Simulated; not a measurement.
# Simulated STM of Rh(110) with every second atom of each close-packed row removed, part 2 of 3

Wanted: filled- and empty-state images of Rh(110) with every second atom of each close-packed row removed.

Plane-wave DFT, r2SCAN, built-in PAW (the session's first sound run).

So far, work function, upper face (eV): step 2 (relaxing the slab) 4.46.

## 3. Images and spectra

This step: plane-wave DFT, r2SCAN, built-in PAW; Tersoff-Hamann images.

In the Tersoff-Hamann model the current follows the density of the states between the Fermi level and the bias, at the tip's place. That density is a faint tail, so the mesh is dense, empty bands are added and converged tightly, and narrow windows give the spectrum.

Input file input.yaml:

```yaml
crystal:
  lattice:
    - [3.8, 0.0, 0.0]
    - [0.0, 5.374011537, 0.0]
    - [0.0, 0.0, 22.374011537]
  atoms:
    - { symbol: Rh, position: [0.0, 0.0, 0.3799050513] }
    - { symbol: Rh, position: [0.0, 0.5, 0.3799050513] }
    - { symbol: Rh, position: [0.5, 0.25, 0.4399525256] }
    - { symbol: Rh, position: [0.5, 0.75, 0.4399525256] }
    - { symbol: Rh, position: [0.0, 0.0, 0.4975499499] }
    - { symbol: Rh, position: [0.0, 0.5, 0.4988169279] }
    - { symbol: Rh, position: [0.5, 0.255948923, 0.5589768144] }
    - { symbol: Rh, position: [0.5, 0.744051077, 0.5589768144] }
    - { symbol: Rh, position: [0.0, 0.0, 0.6105551868] }
kpoints:
  mp_grid: { grid: [16, 12, 1] }
hamiltonian:
  xc: r2scan
scf:
  occupations: { method: fermi_dirac, width: 0.05 }
  convergence: { dr2_threshold: 1.0e-09 }
  n_extra_bands: 20
efield:
  axis: 3
  dipole_correction: true
  ramp_position: 0.97
  ramp_width: 0.06
output:
  band_densities:
    - { e_range: [-0.3, 0] }
    - { e_range: [-1.0, 0] }
    - { e_range: [-2.0, 0] }
    - { e_range: [0, 0.3] }
    - { e_range: [0, 1.0] }
    - { e_range: [0, 2.0] }
    - { e_range: [-2.0, -1.8] }
    - { e_range: [-1.8, -1.6] }
    - { e_range: [-1.6, -1.4] }
    - { e_range: [-1.4, -1.2] }
    - { e_range: [-1.2, -1.0] }
    - { e_range: [-1.0, -0.8] }
    - { e_range: [-0.8, -0.6] }
    - { e_range: [-0.6, -0.4] }
    - { e_range: [-0.4, -0.2] }
    - { e_range: [-0.2, 0.0] }
    - { e_range: [0.0, 0.2] }
    - { e_range: [0.2, 0.4] }
    - { e_range: [0.4, 0.6] }
    - { e_range: [0.6, 0.8] }
    - { e_range: [0.8, 1.0] }
    - { e_range: [1.0, 1.2] }
    - { e_range: [1.2, 1.4] }
    - { e_range: [1.4, 1.6] }
    - { e_range: [1.6, 1.8] }
    - { e_range: [1.8, 2.0] }
  band_residual_tolerance: 0.0001
  dos: { projected: true, e_range: [-5, 4] }
  write_potential: true
  write_density: true
  volumetric_format: npy
```

On the command line:

```bash
> dft run input.yaml --threads 4 --pin off --max-ram 6144MiB --backend cpu --events-out ev --progress --plain --runs-dir out
```

Numbers of over 12 decimals in the logs are rounded to 6 here.

The program printed:

```text
[...]
Crystal: 9 atoms, lattice volume = 456.905 Å³
Basis set: ecut = 500 eV, 11527 PW (Γ), exchange–correlation on 120×160×720 points (64 copies of the dense FFT grid, shifted against one another)
Bands: 97, of which v1, the nominal top of the filled ones, is band 77 counted from 1 (76 counted from 0)
Symmetry: 4 space group operations
[...]
k-points: 63 of 192
[...]
SCF iter   1: F=—  HF=-57729.764642 eV  |F-HF|=—  |Δ(HF+E_count)|=         —  Δρ=1.06e-2  dr2=1.00e0  dr2_τ=9.19e-2  ethr=1.77e-3  p=0.003 e·Å  D=1.03e-3 V/Å  ΔV_dip=-0.02 eV  dr2_dipole=1.69e-1  V_vac-E_F(+/−)=4.64/4.66 eV  ⟨swp⟩=8.6  Hψ=26818  notcnv=0  defer=187
[...]
SCF iter  16: F=-57729.838143 eV  HF=-57729.838143 eV  |F-HF|=6.11e-10  |Δ(HF+E_count)|=  8.00e-10  Δρ=2.44e-7  dr2=6.75e-10  dr2_τ=2.24e-11  ethr=1.00e-12  p=0.006 e·Å  D=2.43e-3 V/Å  ΔV_dip=-0.05 eV  dr2_dipole=1.43e-11  V_vac-E_F(+/−)=4.48/4.53 eV  ⟨swp⟩=7.1  Hψ=16347  notcnv=0
SCF 1 converged in 16 iterations: F = -57729.838143 eV  dr2 = 6.75e-10
[...]
SCF converged after 16 iterations
[...]
Free energy (F): -57729.838143 eV
[...]
Internal energy: -57729.683192 eV  (E = F + TS)
E sigma→0 (E₀):  -57729.760668 eV
Entropy (-TS):   -0.154951 eV (-17.217 meV/atom)
Fermi energy:    2.696366 eV
Dipole field:    D = 0.002438 V/Å  (p = 0.006155 e·Å, saw-weighted, corrected)
Work function:   Φ+ = 4.4755 eV   Φ− = 4.5301 eV
[...]
--- Band table (eV; the first three rows and the last of 63) ---
  k-point 0: bands = [... 73 lower, 2.6050, 2.8450, 2.8758, 2.8791, 3.1049, 3.1159, 3.1751, 3.3949, ... 16 higher]
  k-point 1: bands = [... 73 lower, 2.5707, 2.8081, 2.8207, 2.9012, 3.0772, 3.1269, 3.1412, 3.4065, ... 16 higher]
  k-point 2: bands = [... 73 lower, 2.5135, 2.7141, 2.8009, 2.8639, 2.9393, 3.0884, 3.1694, 3.3643, ... 16 higher]
  k-point 62: bands = [... 73 lower, 1.9257, 2.0240, 2.2262, 2.3080, 2.4688, 2.5901, 2.6825, 3.1051, ... 16 higher]
--- Band densities, each state counted as filled ---
  window                                       electrons  max residual (eV)  cut levels
  e_range: [-0.3, 0]                            5.218750             2.9e-6           0
  e_range: [-1, 0]                             16.645833             2.9e-6           0
  e_range: [-2, 0]                             30.666667             2.9e-6           0
  e_range: [0, 0.3]                             5.781250             1.0e-5           0
  e_range: [0, 1]                              13.708333             3.7e-5           0
  e_range: [0, 2]                              16.885417             4.3e-5           0
  e_range: [-2, -1.8]                           2.739583             2.7e-6           0
  e_range: [-1.8, -1.6]                         2.708333             2.9e-6           0
  e_range: [-1.6, -1.4]                         3.468750             2.6e-6           0
  e_range: [-1.4, -1.2]                         2.552083             2.8e-6           0
  e_range: [-1.2, -1]                           2.552083             2.9e-6           0
  e_range: [-1, -0.8]                           3.552083             2.6e-6           0
  e_range: [-0.8, -0.6]                         3.145833             2.7e-6           0
  e_range: [-0.6, -0.4]                         2.947917             2.9e-6           0
  e_range: [-0.4, -0.2]                         3.333333             2.7e-6           0
  e_range: [-0.2, 0]                            3.666667             2.9e-6           0
  e_range: [0, 0.2]                             4.000000             1.0e-5           0
  e_range: [0.2, 0.4]                           2.781250             7.5e-6           0
  e_range: [0.4, 0.6]                           2.916667             3.5e-5           0
  e_range: [0.6, 0.8]                           2.468750             3.7e-5           0
  e_range: [0.8, 1]                             1.541667             2.4e-5           0
  e_range: [1, 1.2]                             1.010417             1.1e-5           0
  e_range: [1.2, 1.4]                           0.666667             1.5e-5           0
  e_range: [1.4, 1.6]                           0.520833             3.9e-5           0
  e_range: [1.6, 1.8]                           0.593750             4.3e-5           0
  e_range: [1.8, 2]                             0.385417             2.6e-5           0
```

Elapsed: 5.7 min, on 4 threads of Arm Neoverse V1, shared host; peak memory 4.4 GiB; 23 min of CPU time.

The column dr2 measures how far the density is from self-consistency, as an energy; F and HF (Harris–Foulkes) agree once it is small.

Numbers from this step:

```yaml
energy_at_zero_smearing: -57729.7607 eV
work_function_upper_face: 4.476 eV
work_function_lower_face: 4.530 eV
dipole_along_the_normal: 0.006155 e·Å
decay_constant_at_minus_0p3_v: 1.211 Å⁻¹
decay_constant_at_minus_1_v: 1.234 Å⁻¹
decay_constant_at_minus_2_v: 1.253 Å⁻¹
decay_constant_at_plus_0p3_v: 1.242 Å⁻¹
decay_constant_at_plus_1_v: 1.038 Å⁻¹
decay_constant_at_plus_2_v: 1.009 Å⁻¹
step_between_the_vacuum_levels: -0.05454 eV
```

Tip height over the top atom over a1 and a2. Constant current at the density 8.035e-06 e/Å^3, sample bias +0.3 V.

Values in Å, 12 rows by 16 columns, each cell a mean:
```
3.64 3.64 3.65 3.66 3.66 3.67 3.67 3.67 3.67 3.67 3.67 3.67 3.66 3.65 3.65 3.64
3.60 3.60 3.60 3.61 3.61 3.61 3.61 3.61 3.61 3.61 3.61 3.61 3.61 3.61 3.60 3.60
3.52 3.52 3.52 3.53 3.53 3.52 3.52 3.52 3.52 3.52 3.52 3.52 3.53 3.53 3.52 3.52
3.38 3.38 3.39 3.38 3.38 3.38 3.38 3.37 3.37 3.37 3.38 3.38 3.38 3.39 3.39 3.38
3.24 3.24 3.24 3.24 3.24 3.24 3.24 3.24 3.24 3.24 3.24 3.24 3.24 3.24 3.24 3.24
3.13 3.13 3.14 3.14 3.15 3.15 3.16 3.16 3.16 3.16 3.15 3.15 3.14 3.14 3.13 3.13
3.18 3.18 3.19 3.19 3.19 3.20 3.20 3.20 3.20 3.20 3.20 3.20 3.19 3.19 3.19 3.18
3.33 3.33 3.33 3.33 3.33 3.33 3.32 3.32 3.32 3.32 3.32 3.33 3.33 3.33 3.33 3.33
3.47 3.47 3.47 3.47 3.47 3.46 3.46 3.46 3.46 3.46 3.46 3.47 3.47 3.47 3.47 3.47
3.57 3.58 3.58 3.58 3.58 3.58 3.58 3.58 3.58 3.58 3.58 3.58 3.58 3.58 3.58 3.58
3.63 3.63 3.64 3.64 3.65 3.65 3.65 3.65 3.65 3.65 3.65 3.65 3.65 3.64 3.63 3.63
3.65 3.65 3.66 3.67 3.68 3.68 3.68 3.68 3.68 3.68 3.68 3.68 3.67 3.67 3.66 3.65
```
Columns: a1 from 0 to 0.967; rows upwards: a2 from 0 to 0.95.

Tip height over the top atom over a1 and a2. Constant current at the density 9.641e-05 e/Å^3, sample bias +1 V.

Ten even steps from '_' (3.05 Å) to '@' (3.77 Å):
```
@@@@@@@@@@@@@@@@%%%%%%%%##############%%%%%%%%@@@@@@@@@@@@@@
@@@@@@@@@@@@%%%%%%%%######################%%%%%%%%@@@@@@@@@@
%%%%%%%%%%%%%%%%########**************########%%%%%%%%%%%%%%
################************++++++************##############
****************++++++++++==========++++++++++**************
++++++++++++==========------------------==========++++++++++
------------------::::::::::::::::::::::::::----------------
::::::::::::::..................................::::::::::::
..............__________________________________............
....______________________________________________________..
..............__________________________________............
::::::::::::::..................................::::::::::::
------------------::::::::::::::::::::::::::----------------
++++++++++++==========------------------==========++++++++++
****************++++++++++==========++++++++++**************
################************++++++************##############
%%%%%%%%%%%%%%%%########**************########%%%%%%%%%%%%%%
@@@@@@@@@@@@%%%%%%%%######################%%%%%%%%@@@@@@@@@@
@@@@@@@@@@@@@@@@%%%%%%%%##############%%%%%%%%@@@@@@@@@@@@@@
@@@@@@@@@@@@@@@@%%%%%%%%%%##########%%%%%%%%%%@@@@@@@@@@@@@@
```
Columns: a1 from 0 to 0.967; rows upwards: a2 from 0 to 0.95.

Tip height over the top atom over a1 and a2. Constant current at the density 4.803e-05 e/Å^3, sample bias -1 V.

Values in Å, 12 rows by 16 columns, each cell a mean:
```
3.68 3.68 3.67 3.66 3.64 3.63 3.62 3.61 3.61 3.61 3.62 3.63 3.65 3.66 3.67 3.68
3.64 3.63 3.62 3.61 3.60 3.58 3.57 3.56 3.56 3.56 3.57 3.59 3.60 3.62 3.63 3.63
3.56 3.55 3.54 3.53 3.52 3.50 3.49 3.48 3.48 3.48 3.49 3.51 3.52 3.54 3.55 3.56
3.43 3.43 3.42 3.40 3.39 3.38 3.36 3.36 3.35 3.36 3.37 3.38 3.40 3.41 3.42 3.43
3.30 3.30 3.29 3.28 3.27 3.26 3.25 3.25 3.24 3.25 3.25 3.26 3.28 3.29 3.30 3.30
3.22 3.22 3.21 3.20 3.20 3.19 3.18 3.18 3.18 3.18 3.18 3.19 3.20 3.21 3.21 3.22
3.26 3.26 3.25 3.24 3.23 3.22 3.22 3.21 3.21 3.21 3.22 3.23 3.24 3.25 3.25 3.26
3.38 3.38 3.37 3.36 3.34 3.33 3.32 3.31 3.31 3.32 3.32 3.34 3.35 3.36 3.37 3.38
3.51 3.50 3.49 3.48 3.46 3.45 3.44 3.43 3.43 3.43 3.44 3.46 3.47 3.49 3.50 3.50
3.61 3.61 3.60 3.59 3.57 3.55 3.54 3.53 3.53 3.54 3.55 3.56 3.58 3.59 3.60 3.61
3.67 3.66 3.66 3.64 3.63 3.61 3.60 3.59 3.59 3.60 3.61 3.62 3.64 3.65 3.66 3.67
3.69 3.69 3.68 3.67 3.65 3.64 3.63 3.62 3.62 3.62 3.63 3.65 3.66 3.67 3.69 3.69
```
Columns: a1 from 0 to 0.967; rows upwards: a2 from 0 to 0.95.

Tip height over the top atom over a1 and a2. Constant current at the density 6.023e-05 e/Å^3, sample bias -2 V.

Ten even steps from '_' (3.20 Å) to '@' (3.69 Å):
```
@@@@@@@@@@@@@@@@@@%%%%%%%%%%%%%%%%%%%%%%%%%%@@@@@@@@@@@@@@@@
@@@@@@@@@@@@%%%%%%%%%%%%%%##########%%%%%%%%%%%%%%@@@@@@@@@@
%%%%%%%%%%%%%%%%##############################%%%%%%%%%%%%%%
##################**************************################
**************++++++++++++++++++++++++++++++++++************
++++++++================--------------================++++++
----------------::::::::::::::::::::::::::::::--------------
::::::::..............................................::::::
____________________________________________________________
____________________________________________________________
____________________________________________________________
::::::::..............................................::::::
----------------::::::::::::::::::::::::::::::--------------
++++++++================--------------================++++++
**************++++++++++++++++++++++++++++++++++************
##################**************************################
%%%%%%%%%%%%%%%%##############################%%%%%%%%%%%%%%
@@@@@@@@@@@@%%%%%%%%%%%%%%##########%%%%%%%%%%%%%%@@@@@@@@@@
@@@@@@@@@@@@@@@@@@%%%%%%%%%%%%%%%%%%%%%%%%%%@@@@@@@@@@@@@@@@
@@@@@@@@@@@@@@@@@@@@%%%%%%%%%%%%%%%%%%%%%%@@@@@@@@@@@@@@@@@@
```
Columns: a1 from 0 to 0.967; rows upwards: a2 from 0 to 0.95.

Density over a1 and a2. Constant height 3.5 Å over the top atom, sample bias -2 V.

Values in units of 1e-4 e/Å³, 12 rows by 16 columns, each cell a mean:
```
1.0 1.0 0.9 0.9 0.9 0.8 0.8 0.8 0.8 0.8 0.8 0.8 0.9 0.9 0.9 1.0
0.9 0.8 0.8 0.8 0.8 0.7 0.7 0.7 0.7 0.7 0.7 0.7 0.8 0.8 0.8 0.8
0.7 0.7 0.7 0.6 0.6 0.6 0.6 0.6 0.6 0.6 0.6 0.6 0.6 0.7 0.7 0.7
0.5 0.5 0.5 0.5 0.5 0.5 0.4 0.4 0.4 0.4 0.5 0.5 0.5 0.5 0.5 0.5
0.4 0.4 0.4 0.4 0.4 0.4 0.4 0.4 0.4 0.4 0.4 0.4 0.4 0.4 0.4 0.4
0.3 0.3 0.3 0.3 0.3 0.3 0.3 0.3 0.3 0.3 0.3 0.3 0.3 0.3 0.3 0.3
0.4 0.4 0.4 0.3 0.3 0.3 0.3 0.3 0.3 0.3 0.3 0.3 0.3 0.3 0.4 0.4
0.5 0.5 0.4 0.4 0.4 0.4 0.4 0.4 0.4 0.4 0.4 0.4 0.4 0.4 0.4 0.5
0.6 0.6 0.6 0.6 0.6 0.5 0.5 0.5 0.5 0.5 0.5 0.5 0.6 0.6 0.6 0.6
0.8 0.8 0.8 0.7 0.7 0.7 0.7 0.7 0.6 0.7 0.7 0.7 0.7 0.8 0.8 0.8
0.9 0.9 0.9 0.9 0.8 0.8 0.8 0.8 0.7 0.8 0.8 0.8 0.8 0.9 0.9 0.9
1.0 1.0 1.0 0.9 0.9 0.9 0.8 0.8 0.8 0.8 0.8 0.9 0.9 0.9 1.0 1.0
```
Columns: a1 from 0 to 0.967; rows upwards: a2 from 0 to 0.95.

Table of local density of states 4 A over the top atom by energy, zero at the Fermi level; values in e/(Å³ eV):

| energy (eV) | mean over the cell | over Rh (atom 9) |
| --- | --- | --- |
| -1.90 | 2.1e-6 | 3.1e-6 |
| -1.70 | 3.5e-6 | 6.9e-6 |
| -1.50 | 3.6e-6 | 4.7e-6 |
| -1.30 | 2.5e-6 | 3.4e-6 |
| -1.10 | 4.3e-6 | 6.0e-6 |
| -0.90 | 8.6e-6 | 1.3e-5 |
| -0.70 | 1.0e-5 | 1.5e-5 |
| -0.50 | 1.6e-5 | 2.4e-5 |
| -0.30 | 1.9e-5 | 3.2e-5 |
| -0.10 | 1.6e-5 | 2.4e-5 |
| 0.10 | 8.4e-6 | 1.2e-5 |
| 0.30 | 5.7e-6 | 9.2e-6 |
| 0.50 | 1.3e-5 | 3.2e-5 |
| 0.70 | 2.6e-5 | 5.0e-5 |
| 0.90 | 1.2e-4 | 1.8e-4 |
| 1.10 | 8.6e-5 | 1.4e-4 |
| 1.30 | 9.2e-5 | 1.4e-4 |
| 1.50 | 7.4e-5 | 1.2e-4 |
| 1.70 | 7.4e-5 | 1.3e-4 |
| 1.90 | 3.4e-5 | 5.5e-5 |

States from -2 to 0 eV. Planar mean of the window's density against height over the top atom:

| height over the top atom (Å) | planar mean of the window's density (e/Å³) |
| --- | --- |
| 1.50 | 0.00933 |
| 1.75 | 0.00493 |
| 2.00 | 0.00261 |
| 2.25 | 0.00139 |
| 2.50 | 7.4e-4 |
| 2.75 | 4.0e-4 |
| 3.00 | 2.1e-4 |
| 3.25 | 1.1e-4 |
| 3.50 | 6.0e-5 |
| 3.75 | 3.2e-5 |
| 4.00 | 1.7e-5 |
| 4.25 | 9.2e-6 |
| 4.50 | 4.9e-6 |
| 4.75 | 2.6e-6 |
| 5.00 | 1.4e-6 |
| 5.25 | 7.6e-7 |
| 5.50 | 4.1e-7 |
| 5.75 | 2.2e-7 |
| 6.00 | 1.2e-7 |
| 6.25 | 6.4e-8 |
| 6.50 | 3.4e-8 |
| 6.75 | 1.9e-8 |
| 7.00 | 9.9e-9 |

Projected DOS per atom over height of the atomic layer and energy from the Fermi level. Layers: Rh2 Rh2 Rh2 Rh2 Rh from below.

Ten even steps from '_' (0.16 states/eV) to '@' (3.15 states/eV), each cell a mean:
```
__________
__________
__________
__________
__________
__________
________..
::::::::--
======----
##++++****
**==::**##
**==--++@@
++------**
##::====##
++::----**
**====**++
**++==**==
++==--++++
====--====
--==::--::
::======..
..--**--..
```
Columns: height of the atomic layer (Å) from 8.5 to 13.7 (not evenly spaced); rows upwards: energy from the Fermi level (eV) from -4.97 to 3.92.

Band density in the cb plane at fractional x = 0.000, with atoms of Rh within 0.2 Å of it.

Values in Å⁻³, 8 rows by 16 columns, each cell a mean:
```
0.00 0.00 0.00 0.00 0.01 0.12 0.13 0.02 0.14 0.04 0.10 0.22 0.01 0.00 0.00 0.00
0.00 0.00 0.00 0.00 0.00 0.01 0.01 0.00 0.02 0.01 0.02 0.04 0.01 0.00 0.00 0.00
0.00 0.00 0.00 0.00 0.01 0.04 0.04 0.00 0.04 0.01 0.00 0.00 0.00 0.00 0.00 0.00
0.00 0.00 0.00 0.00 0.01 0.21 0.22 0.02 0.18 0.08 0.00 0.00 0.00 0.00 0.00 0.00
0.00 0.00 0.00 0.00 0.01 0.16 0.16 0.02 0.13 0.05 0.00 0.00 0.00 0.00 0.00 0.00
0.00 0.00 0.00 0.00 0.00 0.01 0.02 0.00 0.02 0.01 0.00 0.01 0.00 0.00 0.00 0.00
0.00 0.00 0.00 0.00 0.00 0.03 0.03 0.01 0.04 0.01 0.04 0.09 0.01 0.00 0.00 0.00
0.00 0.00 0.00 0.00 0.01 0.16 0.18 0.02 0.17 0.05 0.13 0.25 0.02 0.00 0.00 0.00
```
Columns run along c (16.0 Å, from fractional 0.12 to 0.83 of the cell), rows up along b (5.4 Å). Atoms in or near the plane, at fractional coordinates: Rh at (0.38, 0.00), Rh at (0.38, 0.50), Rh at (0.50, 0.00), Rh at (0.50, 0.50), Rh at (0.61, 0.00).

Band density in the cb plane at fractional x = 0.000, with atoms of Rh within 0.2 Å of it.

Values in Å⁻³, 8 rows by 16 columns, each cell a mean:
```
0.0 0.0 0.0 0.0 0.0 0.5 0.5 0.1 0.5 0.2 0.5 0.9 0.1 0.0 0.0 0.0
0.0 0.0 0.0 0.0 0.0 0.1 0.1 0.0 0.1 0.0 0.1 0.2 0.0 0.0 0.0 0.0
0.0 0.0 0.0 0.0 0.0 0.1 0.1 0.0 0.1 0.1 0.0 0.0 0.0 0.0 0.0 0.0
0.0 0.0 0.0 0.0 0.0 0.5 0.6 0.1 0.6 0.2 0.0 0.0 0.0 0.0 0.0 0.0
0.0 0.0 0.0 0.0 0.0 0.4 0.4 0.0 0.5 0.2 0.0 0.0 0.0 0.0 0.0 0.0
0.0 0.0 0.0 0.0 0.0 0.1 0.0 0.0 0.1 0.0 0.0 0.0 0.0 0.0 0.0 0.0
0.0 0.0 0.0 0.0 0.0 0.1 0.1 0.0 0.1 0.1 0.2 0.3 0.0 0.0 0.0 0.0
0.0 0.0 0.0 0.0 0.0 0.7 0.7 0.1 0.6 0.1 0.6 1.0 0.1 0.0 0.0 0.0
```
Columns run along c (16.0 Å, from fractional 0.12 to 0.83 of the cell), rows up along b (5.4 Å). Atoms in or near the plane, at fractional coordinates: Rh at (0.38, 0.00), Rh at (0.38, 0.50), Rh at (0.50, 0.00), Rh at (0.50, 0.50), Rh at (0.61, 0.00).

(Continued in part 3 of 3.)

[Logs are printed without paths, hosts, clocks, repeated set-up lines and the standing remarks that a program may print on its own settings, such as how far it seeks lower states.]

[Hosts, paths, dates, database ids (printed as entryN), source tags and the programs' standing remarks are cut or masked in the printed files.]
